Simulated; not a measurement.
# Band gap of BiB4Sb3 (ordered alloy, started on the zincblende lattice) (R3m) from density functionals to GW

Aim: the gap of BiB4Sb3 (ordered alloy, started on the zincblende lattice) (R3m) at several levels of theory on one structure, with the time that each takes.

Method: density functionals, hybrids and G0W0, plane waves, PAW.

## Step 1: The starting structure

It takes space group R3m (No. 160, trigonal). Conventional cell: a = 3.770 Å, b = 3.770 Å, c = 36.940 Å, α = 90.00°, β = 90.00°, γ = 120.00°. Nearest to Sb lie 4 B at 2.26 to 2.30 Å. Nearest to B lie 4 Sb at 2.28 to 2.30 Å. Nearest to Sb lie 4 B at 2.28 to 2.30 Å. B has 4 Sb at 2.29 to 2.30 Å nearest. Sb has 4 B at 2.29 to 2.30 Å nearest. Nearest to B lie 3 Sb at 2.30 Å and 1 Bi at 2.40 Å. Farther neighbours are not listed.

The structure was relaxed with PBE. The runs that relaxed it are not among those shown. Spin-orbit coupling is left out unless a step names it. The default PAW set here is soft_2. Its files were made with PBE.

## Step 2: PBE on the 8×8×8 mesh

Levels along a band path, at the cheap level, show where the edges lie and whether the meshes to come will hold them.

This step: DFT, PBE, plane waves, PAW.

input.yaml

```yaml
crystal:
  lattice:
    - [1.8851469111, 1.0883900766, 12.3133977161]
    - [-1.8851469111, 1.0883900766, 12.3133977161]
    - [0.0, -2.1767801532, 12.3133977161]
  atoms:
    - { symbol: Sb, position: [0.0011043835, 0.0011043835, 0.0011043835] }
    - { symbol: B, position: [0.6880629889, 0.6880629889, 0.6880629889] }
    - { symbol: Sb, position: [0.7499044878, 0.7499044878, 0.7499044878] }
    - { symbol: B, position: [0.43682708, 0.43682708, 0.43682708] }
    - { symbol: Sb, position: [0.4987666943, 0.4987666943, 0.4987666943] }
    - { symbol: B, position: [0.1853083605, 0.1853083605, 0.1853083605] }
    - { symbol: Bi, position: [0.2502337588, 0.2502337588, 0.2502337588] }
    - { symbol: B, position: [0.9397922462, 0.9397922462, 0.9397922462] }
kpoints:
  mp_grid: { grid: [8, 8, 8] }
  band_path:
    path:
      - [[0.0, 0.0, 0.0], [-0.5, -0.5, -0.5], [-0.5, -0.171875, -0.828125]]
      - [[-0.171875, 0.171875, -0.5], [0.0, 0.0, -0.5], [0.0, 0.0, 0.0], [0.0, 0.3359375, -0.3359375]]
      - [[-0.3359375, 0.0, -0.6640625], [-0.5, 0.0, -0.5], [0.0, 0.0, 0.0]]
    npoints: 10
hamiltonian:
  xc: pbe
scf:
  occupations: { method: fermi_dirac, width: 0.02 }
  n_extra_bands: 6
output:
  eigenvalues: true
  write_density: true
  write_potential: true
  elf: true
  volumetric_format: npy
```

Started as:

```
dft run input.yaml --threads 8 --pin off --max-ram 13824MiB --backend cpu --events-out ev --progress --plain --runs-dir out
```

Numbers of over 12 decimals in the logs are rounded to 6 here.

What it wrote:

```text
basis.fft_grid_basis auto: the FFT boxes are laid along the combinations [[1, -1, 0], [0, 1, 0], [0, -1, 1]] of the cell's own vectors, 3.770, 12.504 and 3.770 Å long. The dense box has 27×90×27 points. Along the cell's own vectors, as sized, it would have 90×90×90, 11.11 times as many. Of the 6 symmetry operations that the crystal satisfies within crystal.symmetry.tolerance (time reversal apart; of a slab, those tha [...]
scf.n_extra_bands = 6 over 36 filled bands (N_el = 72.0): the run solves 42 bands
Engine: dft, aarch64-unknown-linux-gnu
Pseudopotentials: kind: paw
Pseudopotential: Sb, paw, valence charge 15, recommended cutoff 420 eV (normal), Sb.paw
Pseudopotential: B, paw, valence charge 3, recommended cutoff 420 eV (normal), B.paw
Pseudopotential: Bi, paw, valence charge 15, recommended cutoff 420 eV (normal), Bi.paw
Functional definition: PBE
  parameter kappa = 0.804
  parameter beta = 0.066725
  exchange = pbe_x(kappa = kappa, mu = beta*pi^2/3)
  correlation = pbe_c(beta = beta)
Crystal: 8 atoms, lattice volume = 151.586 Å³
Basis set: ecut = 420 eV, 2981 PW (Γ), FFT grids on a1−a2, a2, −a2+a3
Bands: 42, of which v1, the nominal top of the filled ones, is band 36 counted from 1 (35 counted from 0)
Symmetry: 6 space group operations
Space group: R3m (ITA 160), of the structure as read, at distance tolerance 5.3e-5 Å
k-points: 65 of 512 (time reversal used)
Non-local potential: Sb, projectors of the file, l = 0: 2, l = 1: 2, l = 2: 2, l = 3: 2
Non-local potential: B, projectors of the file, l = 0: 2, l = 1: 2, l = 2: 1
Non-local potential: Bi, projectors of the file, l = 0: 2, l = 1: 2, l = 2: 2, l = 3: 2
PAW form: soft (Blöchl's): semilocal exchange-correlation on the pseudo side does not see the compensation charge
PAW one-centre angular grid: Sb, 590 points (default); XC on 64 Gauss nodes
PAW one-centre angular grid: B, 110 points (default); XC on 64 Gauss nodes
PAW one-centre angular grid: Bi, 590 points (default); XC on 64 Gauss nodes
Initial density: superposition of atomic densities (neutral atoms: chi_scale 0, normalization atom), corrected by the library's trained network
Initial wavefunctions: pseudopotential atomic-orbital guess
Functional: x = pbe(κ = 0.804, μ = 0.219515), c = pbe(β = 0.066725)
SCF iter   1: F=—  HF=-32469.832297 eV  |F-HF|=—  |Δ(HF+E_count)|=         —  Δρ=2.38e-3  dr2=1.39e-2  ethr=1.77e-3  ⟨swp⟩=7.5  Hψ=11482  notcnv=0  defer=1
preconditioner: auto → Resta (q_TF=auto, 2.410 Å⁻¹)  ε∞=5.1  [insulator: Δε(μ)=0.659 eV  Ē_g=8.436 eV  σ=0.020 eV  W_gap=1.00  n_scr=44 (ndim 8)  ℏωp=17.1 eV  f_vac=0.007  D(μ)=0.00/eV (n_scr^D=0)  ε∞_Penn≈5.1]
SCF iter   2: F=—  HF=-32469.828374 eV  |F-HF|=—  |Δ(HF+E_count)|=   3.92e-3  Δρ=1.03e-3  dr2=2.35e-3  ethr=1.93e-5  ⟨swp⟩=2.3  Hψ=5914  notcnv=0  defer=95
SCF iter   3: F=—  HF=-32469.828783 eV  |F-HF|=—  |Δ(HF+E_count)|=   4.10e-4  Δρ=5.27e-4  dr2=6.74e-4  ethr=3.26e-6  ⟨swp⟩=2.5  Hψ=3371  notcnv=0  defer=95
SCF iter   4: F=—  HF=-32469.829159 eV  |F-HF|=—  |Δ(HF+E_count)|=   3.76e-4  Δρ=1.51e-4  dr2=5.96e-5  ethr=9.37e-7  ⟨swp⟩=2.0  Hψ=3565  notcnv=0  defer=95
SCF iter   5: F=—  HF=-32469.829228 eV  |F-HF|=—  |Δ(HF+E_count)|=   6.92e-5  Δρ=3.83e-5  dr2=3.15e-6  ethr=8.28e-8  ⟨swp⟩=2.0  Hψ=3675  notcnv=0  defer=95
SCF iter   6: F=—  HF=-32469.829232 eV  |F-HF|=—  |Δ(HF+E_count)|=   3.80e-6  Δρ=1.25e-5  dr2=6.53e-7  ethr=4.37e-9  ⟨swp⟩=2.0  Hψ=3675  notcnv=0  defer=95
SCF iter   7: F=-32469.829232 eV  HF=-32469.829232 eV  |F-HF|=1.79e-9  |Δ(HF+E_count)|=   2.01e-7  Δρ=3.27e-6  dr2=2.94e-8  ethr=1.39e-10  ⟨swp⟩=6.5  Hψ=8165  notcnv=0
SCF 1 converged in 7 iterations: F = -32469.829232 eV  dr2 = 2.94e-8
[...]
NSCF: frozen V_eff on 73 k-points
SCF converged after 7 iterations
Free energy (F): -32469.829232 eV
Harris-Foulkes:  -32469.829232 eV  (|F-HF|=1.79e-9)
Internal energy: -32469.829232 eV  (E = F + TS)
E sigma→0 (E₀):  -32469.829232 eV
Fermi energy:    10.740103 eV
--- Per-component energies (eV) ---
  E_band       = -549.166408
  E_kinetic    = 1109.643608
  E_local      = -6408.772235  (includes V_loc(G=0)·N_el)
  E_nonlocal   = 1701.459983
  E_hartree    = 2712.962037
  E_xc         = -689.685006
  E_vxc        = -579.325020  (∫ρ·V_xc dr)
  E_paw        = -24714.577135  (= ΣΔE_a)
  E_vpaw       = -1798.096431  (= ΣTr[D̂ρ^β])
  E_aug_tail   = -0.000444  (compensation charges beyond the density's cutoff)
  E_ewald      = -6180.860042
  E_smearing   = -0.000000  (= −TS)
  E_closure    = 0.000000  (closes the sum)
  Σ components = -32469.829232   (vs F -32469.829232, Δ=0.00e0)
--- Band table (eV; the first three rows and the last of 65) ---
  k-point 0: bands = [... 32 lower, 9.4824, 10.3196, 10.4143, 10.4143, 11.6191, 11.9276, 12.0310, 12.3275, ... 2 higher]
  k-point 1: bands = [... 32 lower, 8.8098, 9.4397, 9.9595, 10.0347, 12.3082, 12.5299, 12.6467, 12.8629, ... 2 higher]
  k-point 2: bands = [... 32 lower, 7.8502, 8.9149, 9.2328, 9.3133, 11.5796, 12.2430, 12.3759, 12.9958, ... 2 higher]
  k-point 64: bands = [... 32 lower, 9.8218, 9.8218, 10.1926, 10.1926, 11.7154, 11.7716, 12.3770, 12.4366, ... 2 higher]
```

Wall time 10 s (8 threads of Arm Neoverse V1, shared host); peak memory 0.87 GiB.

In the SCF lines HF is the Harris–Foulkes energy and dr2 the Hartree energy of the density residual, in eV; the loop may stop once dr2 is under the threshold and the program's other checks hold. Hψ counts applications of the Hamiltonian.

Numbers from this step:

| Property | Result |
| --- | --- |
| filled bands | 36 |
| gap | 0.6655 eV |
| valence top at | Γ |
| conduction bottom at | F |
| least direct gap | 1.205 eV |

The gap is indirect, with the least direct gap 0.54 eV higher.

## Step 3: PBE+SOC on the 8×8×8 mesh

The many-body steps leave out spin-orbit coupling, so its effect is taken from a two-component run, with twice the bands.

This step: DFT, PBE with spin-orbit coupling, plane waves, PAW.

input.yaml, the sections that differ from step 2:

```yaml
kpoints:
  mp_grid: { grid: [8, 8, 8] }
  band_path:
    path:
      - [0.0, 0.0, 0.0]
      - [-0.5, -0.5, -0.5]
      - [-0.5, -0.171875, -0.828125]
      - [-0.171875, 0.171875, -0.5]
      - [0.0, 0.0, -0.5]
      - [0.0, 0.3359375, -0.3359375]
      - [-0.3359375, 0.0, -0.6640625]
      - [-0.5, 0.0, -0.5]
    npoints: 1
scf:
  occupations: { method: fermi_dirac, width: 0.02 }
  n_extra_bands: 12
magnetization:
  noncollinear: true
  spin_orbit: true
output:
  eigenvalues: true
# crystal, hamiltonian: as in step 2
```

What it wrote:

```text
[...]
non-collinear run that drives no moment, with spin-orbit: no starting moment large enough to seed its density (crystal.atoms[].spin), no starting occupations that ask for one, no magnetisation constraint and no magnetic field, so the semilocal B_xc is pinned to zero
Crystal: 8 atoms, lattice volume = 151.586 Å³
Basis set: ecut = 420 eV, 2981 PW (Γ), FFT grids on a1−a3, a2−a3, a3
Bands: 84, of which v1, the nominal top of the filled ones, is band 72 counted from 1 (71 counted from 0)
Symmetry: 6 space group operations + 6 with time reversal
[...]
k-points: 65 of 512 (time reversal used)
Projection manifold: j_resolved (fully-relativistic pseudo-atomic orbitals)
[...]
site 3: m = (+0.0000, +0.0000, +0.0000) μB, |m| = 0.0000 μB  (R = 0.94 Å)
  site 4: m = (+0.0000, +0.0000, +0.0000) μB, |m| = 0.0000 μB  (R = 0.94 Å)
  site 5: m = (+0.0000, +0.0000, +0.0000) μB, |m| = 0.0000 μB  (R = 0.95 Å)
  site 6: m = (+0.0000, +0.0000, +0.0000) μB, |m| = 0.0000 μB  (R = 0.96 Å)
  site 7: m = (+0.0000, +0.0000, +0.0000) μB, |m| = 0.0000 μB  (R = 0.93 Å)
Free energy (F): -32518.762239 eV
[...]
Internal energy: -32518.762238 eV  (E = F + TS)
E sigma→0 (E₀):  -32518.762239 eV
Entropy (-TS):   -0.000000 eV (-0.000 meV/atom)
Fermi energy:    10.816348 eV
[...]
--- Band table (eV; the first three rows and the last of 65) ---
  k-point 0: bands = [... 68 lower, 10.4744, 10.4744, 10.5847, 10.5847, 11.6244, 11.6244, 11.9320, 11.9320, ... 8 higher]
  k-point 1: bands = [... 68 lower, 9.7081, 9.8786, 10.1494, 10.1728, 12.2955, 12.2989, 12.4951, 12.5044, ... 8 higher]
  k-point 2: bands = [... 68 lower, 8.9556, 9.1323, 9.4384, 9.4716, 11.5315, 11.6083, 12.2342, 12.2385, ... 8 higher]
  k-point 64: bands = [... 68 lower, 9.9154, 9.9154, 10.4168, 10.4168, 11.7096, 11.7096, 11.7769, 11.7769, ... 8 higher]
[key lines of the parts left out:]
SCF converged after 9 iterations
Magnetization: |M| = 0.0000 μB,  M = (+0.0000, +0.0000, +0.0000) μB
```

It took 51 s on 8 threads; peak memory 2.9 GiB; 6.7 min of CPU time.

This step gave:

```yaml
gap: 0.4909 eV
valence_top_at: Γ
conduction_bottom_at: F
least_direct_gap: 1.040 eV
```

The gap stands −0.17 eV against PBE.

## Step 4: r2SCAN on the 8×8×8 mesh

The meta-GGA depends on the orbitals through the kinetic-energy density, which usually opens the gap somewhat.

This step: DFT, r2SCAN, plane waves, PAW.

input.yaml: that of step 3 with these lines changed.

```diff
@@ -28,9 +28,6 @@
 hamiltonian:
-  xc: pbe
+  xc: r2scan
 scf:
-  occupations: { method: fermi_dirac, width: 0.02 }
-  n_extra_bands: 12
-magnetization:
-  noncollinear: true
-  spin_orbit: true
+  occupations: { method: fixed }
+  n_extra_bands: 6
 output:
```

What it wrote:

```text
[...]
Crystal: 8 atoms, lattice volume = 151.586 Å³
Basis set: ecut = 500 eV, 3795 PW (Γ), FFT grids on a1−a3, a2−a3, a3, exchange–correlation on 120×120×384 points (64 copies of the dense FFT grid, shifted against one another)
Bands: 42, of which v1, the nominal top of the filled ones, is band 36 counted from 1 (35 counted from 0)
Symmetry: 6 space group operations
[...]
k-points: 65 of 512 (time reversal used)
[...]
--- Band table (eV; the first three rows and the last of 65) ---
  k-point 0: bands = [... 32 lower, 9.3770, 10.2797, 10.3790, 10.3790, 11.7480, 12.0693, 12.1822, 12.5187, ... 2 higher]
  k-point 1: bands = [... 32 lower, 8.6852, 9.3315, 9.8896, 9.9736, 12.4554, 12.7008, 12.8117, 13.0371, ... 2 higher]
  k-point 2: bands = [... 32 lower, 7.6461, 8.7719, 9.1137, 9.2080, 11.6749, 12.3887, 12.5407, 13.1785, ... 2 higher]
  k-point 64: bands = [... 32 lower, 9.7423, 9.7423, 10.1384, 10.1384, 11.8540, 11.9125, 12.5400, 12.5956, ... 2 higher]
[key lines of the parts left out:]
SCF converged after 7 iterations
Free energy (F): -32531.203199 eV
Fermi energy:    10.378969 eV
```

The job ended after 11 s (8 threads; peak memory 1.1 GiB).

This step gave:

| Item | Value |
| --- | --- |
| gap | 0.7725 eV |
| valence top at | Γ |
| conduction bottom at | F |
| least direct gap | 1.369 eV |

The gap stands +0.11 eV against PBE.

## Step 5: HSE06 on the 4×4×4 mesh

The screened hybrid is the usual rung above semilocal functionals: a quarter of exact exchange, cut off beyond a few ångström.

This step: DFT, HSE06, plane waves, PAW.

input.yaml: that of step 4 with these lines changed.

```diff
@@ -15,3 +15,3 @@
 kpoints:
-  mp_grid: { grid: [8, 8, 8] }
+  mp_grid: { grid: [4, 4, 4] }
   band_path:
@@ -28,3 +28,3 @@
 hamiltonian:
-  xc: r2scan
+  xc: hse06
 scf:
```

What it wrote:

```text
[...]
davidson cushion auto → on  (no smearing: the cushion is to keep the highest requested band from converging to the state above it; pin scf.eigensolver.cushion to override)
Crystal: 8 atoms, lattice volume = 151.586 Å³
Basis set: ecut = 420 eV, 2981 PW (Γ), FFT grids on a1−a3, a2−a3, a3
Bands: 42, of which v1, the nominal top of the filled ones, is band 36 counted from 1 (35 counted from 0)
Symmetry: 6 space group operations
[...]
Fermi energy:    10.110721 eV
[...]
--- Band table (eV; the first three rows and the last of 13) ---
  k-point 0: bands = [... 32 lower, 9.0870, 10.0478, 10.1107, 10.1107, 11.9940, 12.3505, 12.4536, 12.8583, ... 2 higher]
  k-point 1: bands = [... 32 lower, 7.2869, 8.4633, 8.8219, 8.9618, 11.8238, 12.5639, 12.7885, 13.4586, ... 2 higher]
  k-point 2: bands = [... 32 lower, 7.0005, 7.1843, 7.7158, 8.0019, 11.5613, 11.8710, 12.6244, 12.9340, ... 2 higher]
  k-point 12: bands = [... 32 lower, 9.4566, 9.4566, 9.8801, 9.8801, 12.0984, 12.1596, 12.8577, 12.9107, ... 2 higher]
[key lines of the parts left out:]
Free energy (F): -32486.806336 eV
```

It took 85 s on 8 threads; peak memory 3.4 GiB; 10 min of CPU time.

Numbers from this step:

```
gap                  : 1.162 eV
valence top at       : Γ
conduction bottom at : F
least direct gap     : 1.883 eV
```

The gap stands +0.50 eV against PBE.

[end of part 1 of 2]

[Paths, hosts, dates, memory and timing lines, banners, echoed tables and standing remarks are left out of the program output.]

[Logs are printed without paths, hosts, clocks, repeated set-up lines and the standing remarks that a program may print on its own settings, such as how far it seeks lower states.]

[Runs of the session that timed out or met a known fault of the program may be left out.]

[Cells called generated may have been cut or substituted from an entry of the Crystallography Open Database or the Materials Project.]

[Hosts, paths, dates, database ids (printed as entryN), source tags and the programs' standing remarks are cut or masked in the printed files.]
